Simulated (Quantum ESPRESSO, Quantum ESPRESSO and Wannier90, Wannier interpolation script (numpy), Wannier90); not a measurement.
## Hall response of films of growing thickness, starting from NiPt

Aim: see how the sheet conductances change as layers are added, starting from NiPt.

Program: Quantum ESPRESSO and Wannier90. Level of theory: PBE, plane waves, spinors with spin–orbit coupling; Wannier interpolation. Results are calculated unless marked as measured.

### 1. The structure

The cell holds 2 atoms: 1 Pt and 1 Ni. Its edges and angles: a = 2.774 Å, b = 2.774 Å, c = 13.953 Å, α = 90.0°, β = 90.0°, γ = 120.0°. free film on the lattice of the heavy metal, layer spacings from the volumes of the elements, unrelaxed, 12 A of vacuum. Vacuum lies along c.

 

### 2. SCF on spinors, Quantum ESPRESSO

Anomalous and spin Hall currents need spin–orbit coupling here, so the states are spinors from the start. The run fixes the density and the energy scale for the windows of the Wannier step. With the coupling on, the direction of the moments lowers the symmetry and decides which components may be finite.

Starting order: parallel moments, majority spin along (0.00, 0.00, 1.00).

Contents of scf.in:

```
&control
  calculation = 'scf', prefix = 'w', outdir = './tmp', pseudo_dir = './pseudo'
/
&system
  ibrav = 0, nat = 2, ntyp = 2
  ecutwfc = 74
  occupations = 'smearing', smearing = 'fd', degauss = 0.003675
  nbnd = 55
  noncolin = .true., lspinorb = .true.
  starting_magnetization(2) = 0.067, angle1(2) = 0.0000, angle2(2) = 0.0000
/
&electrons
  conv_thr = 1e-09, mixing_beta = 0.4, mixing_mode = 'plain', electron_maxstep = 100
/
CELL_PARAMETERS angstrom
 2.77436746 0.00000000 0.00000000
 -1.38718373 2.40267270 0.00000000
 0.00000000 0.00000000 13.95300000
ATOMIC_SPECIES
 Pt 1.0 Pt.upf
 Ni 1.0 Ni.upf
ATOMIC_POSITIONS crystal
 Pt 0.00000000 0.00000000 0.43000697
 Ni 0.33333333 0.66666667 0.56999303
K_POINTS automatic
 7 7 1 0 0 0
```

The run is started by

```sh
$ OMP_NUM_THREADS=1 mpirun -n 8 pw.x -nk 8 -in scf.in > scf.out
```

The program printed:

```text
[excerpt: banner, timings and solver notes left out]
Program PWSCF v.7.5 starts
     bravais-lattice index     =            0
     lattice parameter (alat)  =       5.2428  a.u.
     unit-cell volume          =     627.6576 (a.u.)^3
     number of atoms/cell      =            2
     number of atomic types    =            2
     number of electrons       =        36.00
     number of Kohn-Sham states=           55
[...]
Called by *egterg:
     Called by h_psi:
                                        0.00s GPU  (     159 calls)
     General routines
     Parallel routines
=------------------------------------------------------------------------------=
   JOB DONE.
=------------------------------------------------------------------------------=
=------------------------------------------------------------------------------=
   JOB DONE.
=------------------------------------------------------------------------------=
[key lines of the parts left out:]
total magnetization       =    -0.00    -0.00     1.05 Bohr mag/cell
!    total energy              =    -597.03443018 Ry
the Fermi energy is     2.4024 ev
convergence has been achieved in  19 iterations
```

Elapsed: 49 s, on 8 MPI ranks of Arm Neoverse V2, shared host.

This step gave:

```yaml
fermi_energy: 2.402 eV
magnetization: 0, 0, 1.05 μB
absolute_magnetization: 1.2 μB
```

The run ends ferromagnetic, in the typed pattern.

### 3. Non-self-consistent run

This interface needs every point of a uniform mesh, without symmetry, and many empty states for the outer window.

Contents of nscf.in:

```
&control
  calculation = 'nscf', prefix = 'w', outdir = './tmp', pseudo_dir = './pseudo', verbosity = 'low'
/
&system
  ibrav = 0, nat = 2, ntyp = 2
  ecutwfc = 74
  occupations = 'smearing', smearing = 'fd', degauss = 0.003675
  nbnd = 176
  noncolin = .true., lspinorb = .true.
  starting_magnetization(2) = 0.067, angle1(2) = 0.0000, angle2(2) = 0.0000
  nosym = .true., noinv = .true.
/
&electrons
  conv_thr = 1e-09, mixing_beta = 0.4, mixing_mode = 'plain', electron_maxstep = 100, diago_full_acc = .true.
/
CELL_PARAMETERS angstrom
 2.77436746 0.00000000 0.00000000
 -1.38718373 2.40267270 0.00000000
 0.00000000 0.00000000 13.95300000
ATOMIC_SPECIES
 Pt 1.0 Pt.upf
 Ni 1.0 Ni.upf
ATOMIC_POSITIONS crystal
 Pt 0.00000000 0.00000000 0.43000697
 Ni 0.33333333 0.66666667 0.56999303
K_POINTS crystal
25
 0.0000000000 0.0000000000 0.0000000000 0.04000000
 0.0000000000 0.2000000000 0.0000000000 0.04000000
 0.0000000000 0.4000000000 0.0000000000 0.04000000
 ... (the rest of the uniform mesh)
```

The run is started by

```sh
$ OMP_NUM_THREADS=1 mpirun -n 8 pw.x -nk 8 -in nscf.in > nscf.out
```

The program printed:

```text
[excerpt: banner, timings and solver notes left out]
[banner, memory and clock lines left out]
     bravais-lattice index     =            0
     lattice parameter (alat)  =       5.2428  a.u.
     unit-cell volume          =     627.6576 (a.u.)^3
     number of atoms/cell      =            2
     number of atomic types    =            2
     number of electrons       =        36.00
     number of Kohn-Sham states=          176
     kinetic-energy cutoff     =      74.0000  Ry
     charge density cutoff     =     296.0000  Ry
[...]
41.0891  41.1724  41.3741  41.4086  42.0932  42.1173  42.5315  42.6104
    42.9355  42.9536  43.2702  43.2897  43.5329  43.5581  43.8248  43.8765
    44.1478  44.1736  45.8060  46.0162  46.1500  46.2046  46.4724  46.5012
    46.9147  46.9329  47.3146  47.4761  47.6933  47.7571  48.4103  48.4470
    49.6574  49.6904  50.0282  50.0433  50.3350  50.3591  50.4552  50.4777
     the Fermi energy is     2.3920 ev
     (compare with:     2.4024 eV, computed in scf)
     XML data file, pseudopotentials, collected wavefunctions
                                        0.00s GPU  (     174 calls)
                                        0.00s GPU  (     174 calls)
```

It took 3.4 min on 8 MPI ranks.

### 4. The interface to Wannier90

Overlaps between neighbouring points give spreads and the position operator; the spin matrices serve the spin current.

Contents of pw2wan.in:

```
&inputpp
  outdir = './tmp', prefix = 'w', seedname = 'w'
  write_mmn = .true., write_amn = .true., write_spn = .true., spn_formatted = .true.
/
```

The run is started by

```sh
$ OMP_NUM_THREADS=1 mpirun -n 8 pw2wannier90.x -in pw2wan.in > pw2wannier90.out
```

The program printed:

```text
[excerpt: banner, timings and solver notes left out]
[banner, memory and clock lines left out]
     Reading nscf_save data
     ./tmp/w.save/
     IMPORTANT: XC functional enforced from input :
     Exchange-correlation= PBE
                           (   1   4   3   4   0   0   0)
     Any further DFT definition will be discarded
     Please, verify this is what you really want
     Reading collected, re-writing distributed wavefunctions
      Spin CASE ( non-collinear )
  Wannier mode is: standalone
  -----------------
  *** Reading nnkp
  -----------------
[...]
0.000000    0.000000    2.162630  1  1  1    1.000000
[... cut ...]
  *** Compute  A projections
  Number of local k points =       25
  AMN calculated
  ---------------
  *** Compute  M
  ---------------
  Number of local k points =       25
  MMN calculated
  ------------------
  *** Compute  Spin
  ------------------
  Number of local k points =       25
  SPIN calculated
  *** Orbital terms are not computed
  *** SHC terms are not computed
  ----------------
  *** Write bands
  ----------------
  *** Plot info is not printed
  *** Parity info is not printed
  ------------
  *** Stop pp
  ------------
     Internal routines:
     Internal routines:
```

Elapsed: 25 s, on 8 MPI ranks.

### 5. Wannier90

The subspace is chosen for smoothness across the zone with the frozen states kept; with no localisation steps the functions are the projections of the trial orbitals on that subspace.

Contents of w.win:

```
num_wann = 36
num_bands = 160
exclude_bands = 1-16
dis_win_max = 45.63
dis_froz_max = 4.4
dis_num_iter = 100
dis_conv_tol = 1e-7
dis_mix_ratio = 0.8
num_iter = 0
conv_tol = 1e-6
conv_window = 4
num_print_cycles = 50
guiding_centres = true
spinors = true
spn_formatted = true
write_u_matrices = true
begin projections
f=0.000000,0.000000,0.430007:s;p;d
f=0.333333,0.666667,0.569993:s;p;d
end projections
begin unit_cell_cart
ang
 2.77436746 0.00000000 0.00000000
 -1.38718373 2.40267270 0.00000000
 0.00000000 0.00000000 13.95300000
end unit_cell_cart
begin atoms_frac
Pt 0.00000000 0.00000000 0.43000697
Ni 0.33333333 0.66666667 0.56999303
end atoms_frac
mp_grid = 5 5 1
begin kpoints
 0.0000000000 0.0000000000 0.0000000000
 0.0000000000 0.2000000000 0.0000000000
 0.0000000000 0.4000000000 0.0000000000
 ... (the rest of the uniform mesh)
end kpoints
```

The run is started by

```sh
$ OMP_NUM_THREADS=1 mpirun -n 8 wannier90.x w > wannier90.out
```

The program printed:

```text
[excerpt: banners, tables of k-points and intermediate centres left out]
                                    SYSTEM
                                    ------
                              Lattice Vectors (Ang)
                    a_1     2.774367   0.000000   0.000000
                    a_2    -1.387184   2.402673   0.000000
                    a_3     0.000000   0.000000  13.953000
                   Unit Cell Volume:      93.00926  (Ang^3)
                        Reciprocal-Space Vectors (Ang^-1)
                    b_1     2.264727   1.307541  -0.000000
[...]
 All done: wannier90 exiting
```

Wannier90's subspace iteration was stopped at its cap, which is common practice; the check of the interpolation is the first test of the model.

Read from the output:

```
gauge-invariant spread : 24.19 Å²
diagonal spread        : 0.02775 Å²
off-diagonal spread    : 18.17 Å²
total spread           : 42.39 Å²
```

Interpolated by postw90 (geninterp) along a path through the zone, the model misses the run's bands near the Fermi energy by 37 meV r.m.s. (310 meV at most).

### 6. Sums over the zone

Now the model is summed over the zone. Several meshes show the convergence; the finer ones use the symmetry of the state to skip equivalent points.

A script takes Wannier90's subspace and gauge as they are, with no iterations of its own, and reads the exact spin matrices. Pairs of states closer than 0.02 eV are damped in the spin and orbital sums (the key broadening serves the optics alone). Meshes are rounded to multiples of the Wannier mesh, and the results are averaged over the point group, which imposes its zeros and equalities. The key l_leaves_out drops the listed p shells from the orbital operator. The cell holds 14.0 Å along the normal, vacuum included. Logs give S/cm of that cell; tables and results give the sheet's conductance, and components with a current or field along the normal have no meaning. The axis is that of the majority spin, which the programs print as a positive magnetization.

Contents of berry.in:

```
seed = w
model = wannier90
reduce_mesh = true
fermi_energy = 2.40239
temperature = 300
threads = 8
electrons = 20
moments = 0.000 0.000 0.213  -0.000 0.000 0.885
meshes = 70 70 1  145 145 1  220 220 1
outer_window = -6.11 45.63
frozen_window = -6.11 4.4
l_leaves_out = 2 5  # p shells of the metals
broadening = 0.2
plane = -0.5 -0.5 -0.0  1 0 0  0 1 0
plane_points = 61
node_window = 0.2
node_mesh = 14
```

The run is started by

```sh
$ python berry.py berry.in
```

The program printed:

```text
Wannier interpolation of Berry-phase quantities

 bands 160, functions 36, k-points 25 (5 5 1), neighbours 8
 states in the outer window: 132 to 158; frozen: 20 to 26
 subspace: Omega_I = 24.1914 A^2 [...]; least singular value of the projections 1.39e-01; [...]; share on the trial orbitals 0.9760
 total spread 42.3925 A^2
   n      centre (A)                     spread (A^2)
   1    0.0000    0.0000    6.0601     1.9554
   2    0.0000    0.0000    6.0569     1.9281
   3    0.0000    0.0000    5.7154     2.0564
   4    0.0000    0.0000    5.7241     2.0516
   5    0.0000   -0.0044    5.9431     1.9629
   6    0.0000   -0.0022    5.9475     1.9585
[...]
sums are averaged over 6 operations of the point group (3 with time reversal)
 Fermi level of the model for 20 electrons at 300 K: 2.3636 eV (-39 meV from the typed one)
 model ready after 3 s

 anomalous Hall conductivity at the Fermi level (S/cm)
   mesh            T = 0: yz          zx          xy    |  T: yz          zx          xy       seconds   points summed
   70   70    1          0.0         0.0      -233.0  |         0.0         0.0      -196.6       1.5      4900
  145  145    1          0.0         0.0      -178.3  |         0.0         0.0      -196.3       1.3      3875
  220  220    1          0.0         0.0      -225.0  |         0.0         0.0      -199.0       2.6      8625
 mesh 70 70 1: spin Hall z:xy x:yz y:zx     588.2      11.6      66.0; orbital     585.7    -386.0     488.1; Nernst   0.000   0.000  -0.997
 mesh 145 145 1: spin Hall z:xy x:yz y:zx     587.5      11.3      65.3; orbital     587.1    -386.0     486.9; Nernst   0.000   0.000  -1.088
 mesh 220 220 1: spin Hall z:xy x:yz y:zx     588.3      11.3      65.7; orbital     586.5    -386.0     488.4; Nernst   0.000   0.000  -1.064
 largest part removed by the averaging on the shifted mesh 70 70 1 (noise of model and mesh): ahc 0, shc 6, ohc 5

 at the Fermi level, T = 300 K: states below 20.000, density of states 2.551 /eV a cell
 anomalous Nernst conductivity yz zx xy (A/(m K)):     0.000     0.000    -1.064
 plasma energies xx yy zz (eV):    3.474    3.474    0.000
 spin moment of the model (muB):    0.000    0.000    1.134
 orbital moment about the atoms (muB):   0.0000   0.0000   0.1491
 spin Hall conductivity ((hbar/e) S/cm); rows current, columns field
   x       163.9        0.0        0.0
             0.0     -163.9       11.3
             0.0      -65.7        0.0
   y         0.0     -163.9      -11.3
          -163.9        0.0        0.0
            65.7        0.0        0.0
   z         0.0      588.3        0.0
          -588.3        0.0        0.0
             0.0        0.0        0.0
 orbital (atom-centred) Hall conductivity ((hbar/e) S/cm); rows current, columns field
   x        -2.4        0.0        0.0
             0.0        2.4     -386.0
             0.0     -488.4        0.0
   y         0.0        2.4      386.0
             2.4        0.0        0.0
           488.4        0.0        0.0
   z         0.0      586.5        0.0
          -586.5        0.0        0.0
             0.0        0.0        0.0
 Berry curvature dipole D_ab:   0.0000   0.0137   0.0000  -0.0137   0.0000   0.0000   0.0000   0.0000   0.0000

[...]
curvature map on 61 x 61 points: largest |Omega| x y z (A^2)       18.4       20.1      565.5

 touching points of neighbouring bands within 0.2 eV: 0 found (0 s; the search isn't exhaustive)
    k (fractional)              lower band  E-EF (eV)  Chern number

 done after 11 s
```

Wall time 12 s (8 threads); peak memory 0.43 GiB.

Counting electrons on the dense mesh moves the Fermi energy by -39 meV from the typed one; the mesh and smearing of the self-consistent run and the miss of the model all enter. All sums of the script use the moved value.

The model follows the run's bands within 1.5 eV of the Fermi energy to 37 meV r.m.s. and 310 meV at worst, inside the 50 and 400 meV that were set as limits.

On the meshes from coarse to fine the Hall conductance at 300 K reads -0.708, -0.707 and -0.717 e²/h. The last step changes it by about 1 %, so at the Fermi energy the sum has settled for this model.

On the meshes from coarse to fine the spin Hall component z:xy at 300 K reads 2.118, 2.116 and 2.119 (hbar/e) e²/h. The last step changes it by under 1 %, so at the Fermi energy the sum has settled for this model.

T = 300 K, mesh [220, 220, 1]. Table of anomalous Hall conductivity, xy by shift of the Fermi energy, zero at the neutral filling:

shift of the Fermi energy (eV), anomalous Hall conductivity, xy (e²/h) and a bar from the least value:
```
    -1.50      -2.33 #######
    -1.40      -2.08 ########
    -1.30      -1.13 ##############
    -1.20      -1.39 ############
    -1.10      -1.21 #############
    -1.00      -1.32 #############
    -0.90      -0.07 ####################
    -0.80       0.57 ########################
    -0.65      -2.62 #####
    -0.55      -2.07 ########
    -0.45      -3.06 ###
    -0.35      -2.16 ########
    -0.25      -3.49 
    -0.15      -2.27 #######
    -0.05      -0.96 ###############
     0.00      -0.72 ################
     0.05      -0.40 ##################
     0.15       1.30 ############################
     0.25       1.68 ##############################
     0.35       1.52 #############################
     0.45       0.58 ########################
     0.55       0.57 ########################
     0.65       0.53 #######################
     0.80       0.41 #######################
     0.90       0.34 ######################
     1.00       0.29 ######################
     1.10       0.24 ######################
     1.20       0.23 ######################
     1.30       0.23 ######################
     1.40       0.04 ####################
     1.50      -0.09 ####################
```

T = 300 K, mesh [220, 220, 1]. The spin Hall conductivity, z:xy by shift of the Fermi energy, zero at the neutral filling:

```
shift of the Fermi energy (eV)  spin Hall conductivity, z:xy ((hbar/e) e²/h)
                         -1.50                                         0.305
                         -1.40                                        -0.026
                         -1.30                                        -0.478
                         -1.20                                        -0.439
                         -1.10                                         -1.25
                         -1.00                                         -1.51
                         -0.90                                        -0.684
                         -0.80                                         0.669
                         -0.65                                          1.70
                         -0.55                                         0.633
                         -0.45                                         0.488
                         -0.35                                          1.26
                         -0.25                                         0.771
                         -0.15                                          1.27
                         -0.05                                          1.99
                          0.00                                          2.12
                          0.05                                          2.11
                          0.15                                          2.45
                          0.25                                          2.69
                          0.35                                          2.60
                          0.45                                          2.01
                          0.55                                          1.53
                          0.65                                          1.12
                          0.80                                         0.719
                          0.90                                         0.544
                          1.00                                         0.413
                          1.10                                         0.315
                          1.20                                         0.252
                          1.30                                         0.218
                          1.40                                         0.204
                          1.50                                         0.265
```

[end of part 1 of 3]

[Logs and program files are shortened in this print: banners, set-up blocks, solver, clock and traceback lines can be left out without a mark of their own.]

[Logs are printed without paths, hosts, clocks, repeated set-up lines and the standing remarks that a program may print on its own settings, such as how far it seeks lower states.]

[Hosts, paths, dates, database ids (printed as entryN), source tags and the programs' standing remarks are cut or masked in the printed files.]

[Where a cell is said to come from a database of computed structures, the database is the Materials Project.]

[Lattice constants of own cells that a recipe calls measured were typed without a cited source.]
